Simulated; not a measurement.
## SnS (puckered): the gap up the ladder of methods

Aim: the gap of SnS (puckered) at several levels of theory on one structure, with the time that each takes.

Main program and level: unnamed code; density functionals, hybrids and G0W0, plane waves, PAW.

### Step 1. The starting structure

The cell holds 8 atoms: 4 Sn and 4 S. Cell: a = 4.277 Å, b = 4.028 Å, c = 40.100 Å, α = 90.0°, β = 90.0°, γ = 90.0°. Regions: layer 1, 4 atoms (2 Sn and 2 S); layer 2, 4 atoms (2 Sn and 2 S). Vacuum lies along c.

The structure was relaxed with PBE-D3(BJ). The runs that relaxed it are not among those shown. The default PAW set here is soft_2. Its files were made with PBE. The Coulomb interaction is cut off across the vacuum.

### Step 2. PBE on the 4×6×1 mesh

Levels along a band path and on the mesh show where this functional puts the band edges.

This step: DFT, PBE, plane waves, PAW.

input.yaml

```yaml
crystal:
  lattice:
    - [4.2770633389, 0.0, 0.0]
    - [0.0, 4.027955396, 0.0]
    - [0.0, 0.0, 40.1]
  atoms:
    - { symbol: Sn, position: [0.1001419708, 0.25, 0.394526042] }
    - { symbol: Sn, position: [0.6049063369, 0.75, 0.4670840176] }
    - { symbol: S, position: [0.5171980031, 0.75, 0.4024525329] }
    - { symbol: S, position: [0.0182043658, 0.25, 0.4589668621] }
    - { symbol: Sn, position: [0.8998580292, 0.75, 0.605473958] }
    - { symbol: Sn, position: [0.3950936631, 0.25, 0.5329159824] }
    - { symbol: S, position: [0.4828019969, 0.25, 0.5975474671] }
    - { symbol: S, position: [0.9817956342, 0.75, 0.5410331379] }
  periodic: [true, true, false]
kpoints:
  mp_grid: { grid: [4, 6, 1] }
  band_path:
    path: [[0, 0, 0], [0.5, 0, 0], [0.5, 0.5, 0], [0, 0.5, 0], [0, 0, 0]]
    npoints: 10
hamiltonian:
  xc: pbe
scf:
  occupations: { method: fermi_dirac, width: 0.02 }
  n_extra_bands: 6
output:
  eigenvalues: true
  write_density: true
  write_potential: true
  elf: true
  volumetric_format: npy
```

On the command line:

```
dft run input.yaml --threads 3 --pin off --max-ram 92160MiB --backend cuda --events-out ev --progress --plain --runs-dir out --devices 1 --max-vram 13GiB  # rebuilt from the run's record
```

Numbers of over 12 decimals in the logs are rounded to 6 here.

Log:

```text
scf.n_extra_bands = 6 over 40 filled bands (N_el = 80.0): the run solves 46 bands
GPUs: using 1 of 1 available (devices: 1).
Engine: dft, x86_64-unknown-linux-gnu
Pseudopotentials: kind: paw
Pseudopotential: Sn, paw, valence charge 14, recommended cutoff 420 eV (normal), Sn.paw
Pseudopotential: S, paw, valence charge 6, recommended cutoff 420 eV (normal), S.paw
Functional definition: PBE
  parameter kappa = 0.804
  parameter beta = 0.066725
  exchange = pbe_x(kappa = kappa, mu = beta*pi^2/3)
  correlation = pbe_c(beta = beta)
device memory: the entry about to start is reckoned to put 6.2 GiB on a device that reports 40.9 GiB free (of which the cap on the GPU budget leaves the run 13.0 GiB)
GPU FFT provider: cuFFT
GPU libraries: cuBLAS 13.8.2, cuFFT 12.4.0, cuSOLVER 12.3.4
Crystal: 8 atoms, lattice volume = 690.836 Å³
Basis set: ecut = 420 eV, 13477 PW (Γ)
Bands: 46, of which v1, the nominal top of the filled ones, is band 40 counted from 1 (39 counted from 0)
Symmetry: 4 space group operations
Space group: P21/m (ITA 11), of the structure as read, at distance tolerance 8.8e-5 Å
k-points: 12 of 24
Non-local potential: Sn, projectors of the file, l = 0: 2, l = 1: 2, l = 2: 2, l = 3: 2
Non-local potential: S, projectors of the file, l = 0: 2, l = 1: 2, l = 2: 2
PAW form: soft (Blöchl's): semilocal exchange-correlation on the pseudo side does not see the compensation charge
PAW one-centre angular grid: Sn, 590 points (default); XC on 64 Gauss nodes
PAW one-centre angular grid: S, 110 points (default); XC on 64 Gauss nodes
Initial density: superposition of atomic densities (neutral atoms: chi_scale 0, normalization atom), corrected by the library's trained network
Initial wavefunctions: pseudopotential atomic-orbital guess
GPU buffer pool allocated for 218700 grid points (all kernels)
GPU transforms: local potential and band sums: pruned to the plane-wave sphere, on 30×27×270
Functional: x = pbe(κ = 0.804, μ = 0.219515), c = pbe(β = 0.066725)
SCF iter   1: F=—  HF=-27708.540019 eV  |F-HF|=—  |Δ(HF+E_count)|=         —  Δρ=9.47e-4  dr2=1.66e-2  ethr=1.77e-3  ⟨swp⟩=14.1  Hψ=3323  notcnv=0
preconditioner: auto → Resta (q_TF=auto, 1.905 Å⁻¹)  ε∞=1.6  [insulator: Δε(μ)=1.082 eV  Ē_g=15.834 eV  σ=0.020 eV  W_gap=1.00  n_scr=80 (ndim 8)  ℏωp=12.6 eV  f_vac=0.690  D(μ)=0.00/eV (n_scr^D=0)  ε∞_Penn≈1.6  vacuum switching on, ρ_ref=1.8e-2 e/Å³]
SCF iter   2: F=—  HF=-27708.539834 eV  |F-HF|=—  |Δ(HF+E_count)|=   1.85e-4  Δρ=5.66e-4  dr2=2.12e-2  ethr=2.08e-5  ⟨swp⟩=5.4  Hψ=1681  notcnv=0  defer=20
SCF iter   3: F=—  HF=-27708.537883 eV  |F-HF|=—  |Δ(HF+E_count)|=   1.95e-3  Δρ=3.20e-4  dr2=2.96e-3  ethr=2.08e-5  ⟨swp⟩=3.5  Hψ=760  notcnv=0  defer=20
SCF iter   4: F=—  HF=-27708.537911 eV  |F-HF|=—  |Δ(HF+E_count)|=   2.78e-5  Δρ=1.48e-4  dr2=1.67e-4  ethr=3.70e-6  ⟨swp⟩=3.2  Hψ=782  notcnv=0  defer=20
SCF iter   5: F=—  HF=-27708.537955 eV  |F-HF|=—  |Δ(HF+E_count)|=   4.40e-5  Δρ=5.51e-5  dr2=2.26e-5  ethr=2.09e-7  ⟨swp⟩=3.2  Hψ=1187  notcnv=0  defer=20
SCF iter   6: F=—  HF=-27708.538430 eV  |F-HF|=—  |Δ(HF+E_count)|=   4.75e-4  Δρ=1.56e-5  dr2=1.27e-6  ethr=2.82e-8  ⟨swp⟩=3.1  Hψ=1140  notcnv=0  defer=20
SCF iter   7: F=-27708.538432 eV  HF=-27708.538432 eV  |F-HF|=6.86e-8  |Δ(HF+E_count)|=   1.79e-6  Δρ=3.78e-6  dr2=8.54e-8  ethr=1.25e-10  ⟨swp⟩=13.6  Hψ=2923  notcnv=0
SCF 1 converged in 7 iterations: F = -27708.538432 eV  dr2 = 8.54e-8
[...]
device memory: the entry about to start is reckoned to put 4.7 GiB on a device that reports 41.0 GiB free (of which the cap on the GPU budget leaves the run 13.0 GiB)
NSCF: frozen V_eff on 41 k-points
WARN: The output density's exchange-correlation potential varies sharply where the density is thin. Do not read a vacuum level from v_tot or v_xc, or from such a field of the output density. On a cell that repeats whose density bears no net charge and no dipole along the vacuum's axis use v_es (v_loc + v_h of the components); under efield.dipole_correction with no amplitude use v_es + v_field, which holds any externa [...]
SCF converged after 7 iterations
Free energy (F): -27708.538432 eV
Harris-Foulkes:  -27708.538432 eV  (|F-HF|=6.86e-8)
Internal energy: -27708.538432 eV  (E = F + TS)
E sigma→0 (E₀):  -27708.538432 eV
Fermi energy:    -3.831065 eV
--- Per-component energies (eV) ---
  E_band       = -1409.921272
  E_kinetic    = 1167.019803
  E_local      = -220055.778237  (includes V_loc(G=0)·N_el)
  E_nonlocal   = -16.528472
  E_hartree    = 109826.299953
  E_xc         = -1920.437416
  E_vxc        = -734.597369  (∫ρ·V_xc dr)
  E_paw        = -18935.366057  (= ΣΔE_a)
  E_vpaw       = -1422.644900  (= ΣTr[D̂ρ^β])
  E_aug_tail   = 0.000005  (compensation charges beyond the density's cutoff)
  E_ewald      = 102226.251990
  E_smearing   = -0.000000  (= −TS)
  E_closure    = -0.000000  (closes the sum)
  Σ components = -27708.538432   (vs F -27708.538432, Δ=0.00e0)
--- Band table (eV; the first three rows and the last of 12) ---
  k-point 0: bands = [... 36 lower, -6.3124, -6.2928, -4.9178, -4.7991, -3.1772, -1.8211 (-1.8211°), -1.3694 (-1.3694°), -1.2915 (-1.2915°), ... 2 higher]
  k-point 1: bands = [... 36 lower, -6.0517, -5.7182, -4.9587, -4.8701, -2.9492, -1.9751, -1.6667 (-1.6666°), -1.1573, ... 2 higher]
  k-point 2: bands = [... 36 lower, -5.6238, -5.3810, -5.0702, -4.7163, -3.2816, -2.5833, -2.2541, -2.0096, ... 2 higher]
  k-point 11: bands = [... 36 lower, -6.3722, -6.3722, -5.8810, -5.8810, -1.3391, -1.3391, -1.3007, -1.3007, ... 2 higher]
  ° read free of the cell's end (the report's vacuum.weakly_bound_levels)
```

Wall time 8.8 s (1 × NVIDIA H100 80GB HBM3 (shared by 6 runs) with 3 threads of AMD EPYC 7R13 (Zen 3), shared host); peak memory 1.2 GiB; 20 s of CPU time.

Numbers from this step:

* filled bands: 40
* gap: 1.059 eV
* valence top at: X
* conduction bottom at: k = (0.000, 0.350, 0.000)
* least direct gap: 1.395 eV
* cell height: 40.1 Å
* thickness between outer atoms: 8.459 Å
* ionisation potential (top face): 4.367 eV
* electron affinity (top face): 3.307 eV

Over mesh and path the gap is 1.059 eV, from k = (0.500, 0.000, 0.000) to k = (0.000, 0.350, 0.000). The least direct gap found is 1.395 eV, at k = (0.450, 0.000, 0.000). On the 4×6×1 mesh alone the same run gives 1.085 eV, so that mesh misses an edge of PBE: 1.085 − 1.059 = +0.026 eV. The program's warnings for this run: xc potential rough in thin density.

### Step 3. PBE+SOC on the 4×6×1 mesh

This run has two-component orbitals with spin-orbit coupling.

This step: DFT, PBE with spin-orbit coupling, plane waves, PAW.

input.yaml, the sections that differ from step 2:

```yaml
kpoints:
  mp_grid: { grid: [4, 6, 1] }
  band_path:
    path:
      - [0.0, 0.0, 0.0]
      - [0.5, 0.0, 0.0]
      - [0.5, 0.5, 0.0]
      - [0.0, 0.5, 0.0]
      - [0.0, 0.35, 0.0]
      - [0.45, 0.0, 0.0]
    npoints: 1
scf:
  occupations: { method: fermi_dirac, width: 0.02 }
  n_extra_bands: 12
magnetization:
  noncollinear: true
  spin_orbit: true
output:
  eigenvalues: true
# crystal, hamiltonian: as in step 2
```

Log:

```text
[...]
GPUs: using 1 of 1 available (devices: 1).
[...]
non-collinear run that drives no moment, with spin-orbit: no starting moment large enough to seed its density (crystal.atoms[].spin), no starting occupations that ask for one, no magnetisation constraint and no magnetic field, so the semilocal B_xc is pinned to zero
[...]
GPU FFT provider: cuFFT
GPU libraries: cuBLAS 13.8.2, cuFFT 12.4.0, cuSOLVER 12.3.4
Crystal: 8 atoms, lattice volume = 690.836 Å³
Basis set: ecut = 420 eV, 13477 PW (Γ)
Bands: 92, of which v1, the nominal top of the filled ones, is band 80 counted from 1 (79 counted from 0)
Symmetry: 4 space group operations + 4 with time reversal
[...]
k-points: 12 of 24
Projection manifold: j_resolved (fully-relativistic pseudo-atomic orbitals)
[...]
GPU buffer pool allocated for 218700 grid points (all kernels)
[...]
site 4: m = (+0.0000, +0.0000, +0.0000) μB, |m| = 0.0000 μB  (R = 1.08 Å)
  site 5: m = (+0.0000, +0.0000, +0.0000) μB, |m| = 0.0000 μB  (R = 1.08 Å)
  site 6: m = (+0.0000, +0.0000, +0.0000) μB, |m| = 0.0000 μB  (R = 1.08 Å)
  site 7: m = (+0.0000, +0.0000, +0.0000) μB, |m| = 0.0000 μB  (R = 1.08 Å)
Free energy (F): -27717.087310 eV
[...]
Internal energy: -27717.087310 eV  (E = F + TS)
E sigma→0 (E₀):  -27717.087310 eV
Fermi energy:    -3.848955 eV
[...]
--- Band table (eV; the first three rows and the last of 12) ---
  k-point 0: bands = [... 76 lower, -4.9242, -4.9242, -4.8052, -4.8052, -3.2024, -3.2024, -1.8483 (-1.8483°), -1.8483 (-1.8483°), ... 8 higher]
  k-point 1: bands = [... 76 lower, -4.9641, -4.9641, -4.8751, -4.8751, -2.9838, -2.9838, -1.9942, -1.9942, ... 8 higher]
  k-point 2: bands = [... 76 lower, -5.0734, -5.0734, -4.7226, -4.7226, -3.3121, -3.3121, -2.6277, -2.6277, ... 8 higher]
  k-point 11: bands = [... 76 lower, -5.8872, -5.8872, -5.8872, -5.8872, -1.4006, -1.4006, -1.4006, -1.4006, ... 8 higher]
  ° read free of the cell's end (the report's vacuum.weakly_bound_levels)
[key lines of the parts left out:]
SCF converged after 10 iterations
Magnetization: |M| = 0.0000 μB,  M = (+0.0000, +0.0000, +0.0000) μB
```

Run time: 9.8 s. Hardware: 1 × NVIDIA H100 80GB HBM3 (shared by 6 runs) with 3 threads; peak memory 1.3 GiB.

Numbers from this step:

| Item | Value |
| --- | --- |
| gap | 1.036 eV |
| valence top at | X |
| conduction bottom at | k = (0.000, 0.350, 0.000) |
| least direct gap | 1.348 eV |
| cell height | 40.1 Å |
| thickness between outer atoms | 8.459 Å |
| ionisation potential (top face) | 4.372 eV |
| electron affinity (top face) | 3.336 eV |

Over mesh and listed points the gap is 1.036 eV, from k = (0.500, 0.000, 0.000) to k = (0.000, 0.350, 0.000). The least direct gap found is 1.348 eV, at k = (0.450, 0.000, 0.000). On the 4×6×1 mesh alone the same run gives 1.060 eV, so that mesh misses an edge of PBE+SOC: 1.060 − 1.036 = +0.024 eV. PBE+SOC against PBE: 1.036 − 1.059 = −0.023 eV, with the same mesh, set of files (read in its fully relativistic form for the spin-orbit run) and cutoff, and both edges at the same k points. The spin-orbit run sees mesh and listed points alone, so its gap is an upper bound: the coupling can move an edge off these points, and the change over the zone, its sign included where it is small, is not known.

### Step 4. HSE06 on the 4×6×1 mesh

HSE06 mixes in a quarter of exact exchange at short range.

This step: DFT, HSE06, plane waves, PAW.

input.yaml, as its differences from that of step 3:

```diff
@@ -27,9 +27,6 @@
 hamiltonian:
-  xc: pbe
+  xc: hse06
 scf:
-  occupations: { method: fermi_dirac, width: 0.02 }
-  n_extra_bands: 12
-magnetization:
-  noncollinear: true
-  spin_orbit: true
+  occupations: { method: fixed }
+  n_extra_bands: 6
 output:
```

Log:

```text
[...]
GPUs: using 1 of 1 available (devices: 1).
[...]
davidson cushion auto → on  (no smearing: the cushion is to keep the highest requested band from converging to the state above it; pin scf.eigensolver.cushion to override)
[...]
GPU FFT provider: cuFFT
GPU libraries: cuBLAS 13.8.2, cuFFT 12.4.0, cuSOLVER 12.3.4
Crystal: 8 atoms, lattice volume = 690.836 Å³
Basis set: ecut = 420 eV, 13477 PW (Γ)
[...]
k-point 0: bands = [... 36 lower, -6.9559, -6.9136, -5.4017, -5.2294, -2.9850, -1.5790, -1.0998, -1.0426, ... 2 higher]
  k-point 1: bands = [... 36 lower, -6.6354, -6.1919, -5.4386, -5.2725, -2.7346, -1.7352, -1.4062, -0.7916, ... 2 higher]
  k-point 2: bands = [... 36 lower, -6.1368, -5.8114, -5.5100, -5.0652, -3.1180, -2.3610, -1.9812, -1.7631, ... 2 higher]
  k-point 11: bands = [... 36 lower, -6.9966, -6.9966, -6.4619, -6.4619, -1.0353, -1.0353, -0.9806, -0.9806, ... 2 higher]
  the weakly bound empty levels are not read free of the cell's end (exact_exchange)
[key lines of the parts left out:]
Free energy (F): -27726.820375 eV
Fermi energy:    -4.584768 eV
```

Run time: 55 s. Hardware: 1 × NVIDIA H100 80GB HBM3 (shared by 6 runs) with 3 threads; peak memory 2.1 GiB.

Numbers from this step:

```
gap                             : 1.442 eV
valence top at                  : X
conduction bottom at            : k = (0.000, 0.350, 0.000)
least direct gap                : 1.821 eV
ionisation potential (top face) : 4.585 eV
electron affinity (top face)    : 3.143 eV
exact-exchange fraction         : 0.25
```

Over mesh and listed points the gap is 1.442 eV, from k = (0.500, 0.000, 0.000) to k = (0.000, 0.350, 0.000). The least direct gap found is 1.821 eV, at k = (0.450, 0.000, 0.000). On the 4×6×1 mesh alone the same run gives 1.467 eV, so that mesh misses an edge of HSE06: 1.467 − 1.442 = +0.025 eV. HSE06 against PBE: 1.442 − 1.059 = +0.383 eV, with the same mesh, files and cutoff, and both edges at the same k points.

(Continued in part 2 of 2.)

[Paths, hosts, dates, memory and timing lines, banners, echoed tables and standing remarks are left out of the program output.]

[Logs are printed without paths, hosts, clocks, repeated set-up lines and the standing remarks that a program may print on its own settings, such as how far it seeks lower states.]

[Runs of the session that timed out or met a known fault of the program may be left out.]

[Cells called generated may have been cut or substituted from an entry of the Crystallography Open Database or the Materials Project.]

[Hosts, paths, dates, database ids (printed as entryN), source tags and the programs' standing remarks are cut or masked in the printed files.]
